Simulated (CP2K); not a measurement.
Two runs for the O K edge of fluoride dihydrate. Run A: CP2K XAS_TDP, all-electron GAPW, PBEh(45%), aug-cc-pVDZ, TDA, no relativity. Run B differs in one setting.

First lines with a strength over 0.0015. A:

```csv
atom,energy (eV),states,"strength, one atom"
"O2 (bonded to 2 H, gives 1 H bond)",528.27,1,0.0105
,530.41,1,0.0021
,530.89,1,0.0061
,531.16,1,0.0149
,531.65,1,0.0158
"O3 (bonded to 2 H, gives 1 H bond)",528.32,1,0.0107
,530.47,1,0.0021
,530.96,1,0.0070
,531.22,1,0.0139
,531.71,1,0.0158
```

B:

```
                              atom  energy (eV)  states  strength, one atom
O2 (bonded to 2 H, gives 1 H bond)       528.20       1              0.0246
                                         531.83       1              0.0045
                                         533.06       1              0.0211
                                         536.84       1              0.0018
                                         540.54       1              0.0178
O3 (bonded to 2 H, gives 1 H bond)       528.24       1              0.0247
                                         531.94       1              0.0055
                                         533.07       1              0.0209
                                         536.97       1              0.0018
                                         540.56       1              0.0172
```

**Question.** Which was it: the functional, GW2X switched on, the basis, scalar relativity switched on?

The basis (basis from aug-cc-pVDZ to pc-1; the lines alone don't name the new value). A basis moves diffuse and continuum lines far more than the leading valence line. Against PBEh(45%) in aug-cc-pVDZ, the leading lines move by -0.07 eV (O2, to 528.20) and -0.08 eV (O3, to 528.24); the strength of O2's goes from 0.0105 to 0.0246. The next line of O2 over the strength cut lies 3.63 eV higher, against 2.14.

Run times and hardware (CP2K, PBEh(45%), all-electron, FH4O2, 7 atoms, charge -1), all on 2 threads of Arm Neoverse V2, shared host:

| run | basis | wall time |
| --- | --- | --- |
| core-level spectrum | aug-cc-pVDZ | 11 s |
| core-level spectrum (altered settings) | pc-1 | 7.6 s |

[Banner, clock and machine lines of the logs are left out without a mark of their own.]

[Logs are printed without paths, hosts, clocks, repeated set-up lines and the standing remarks that a program may print on its own settings, such as how far it seeks lower states.]

[Hosts, paths, dates, database ids (printed as entryN), source tags and the programs' standing remarks are cut or masked in the printed files.]
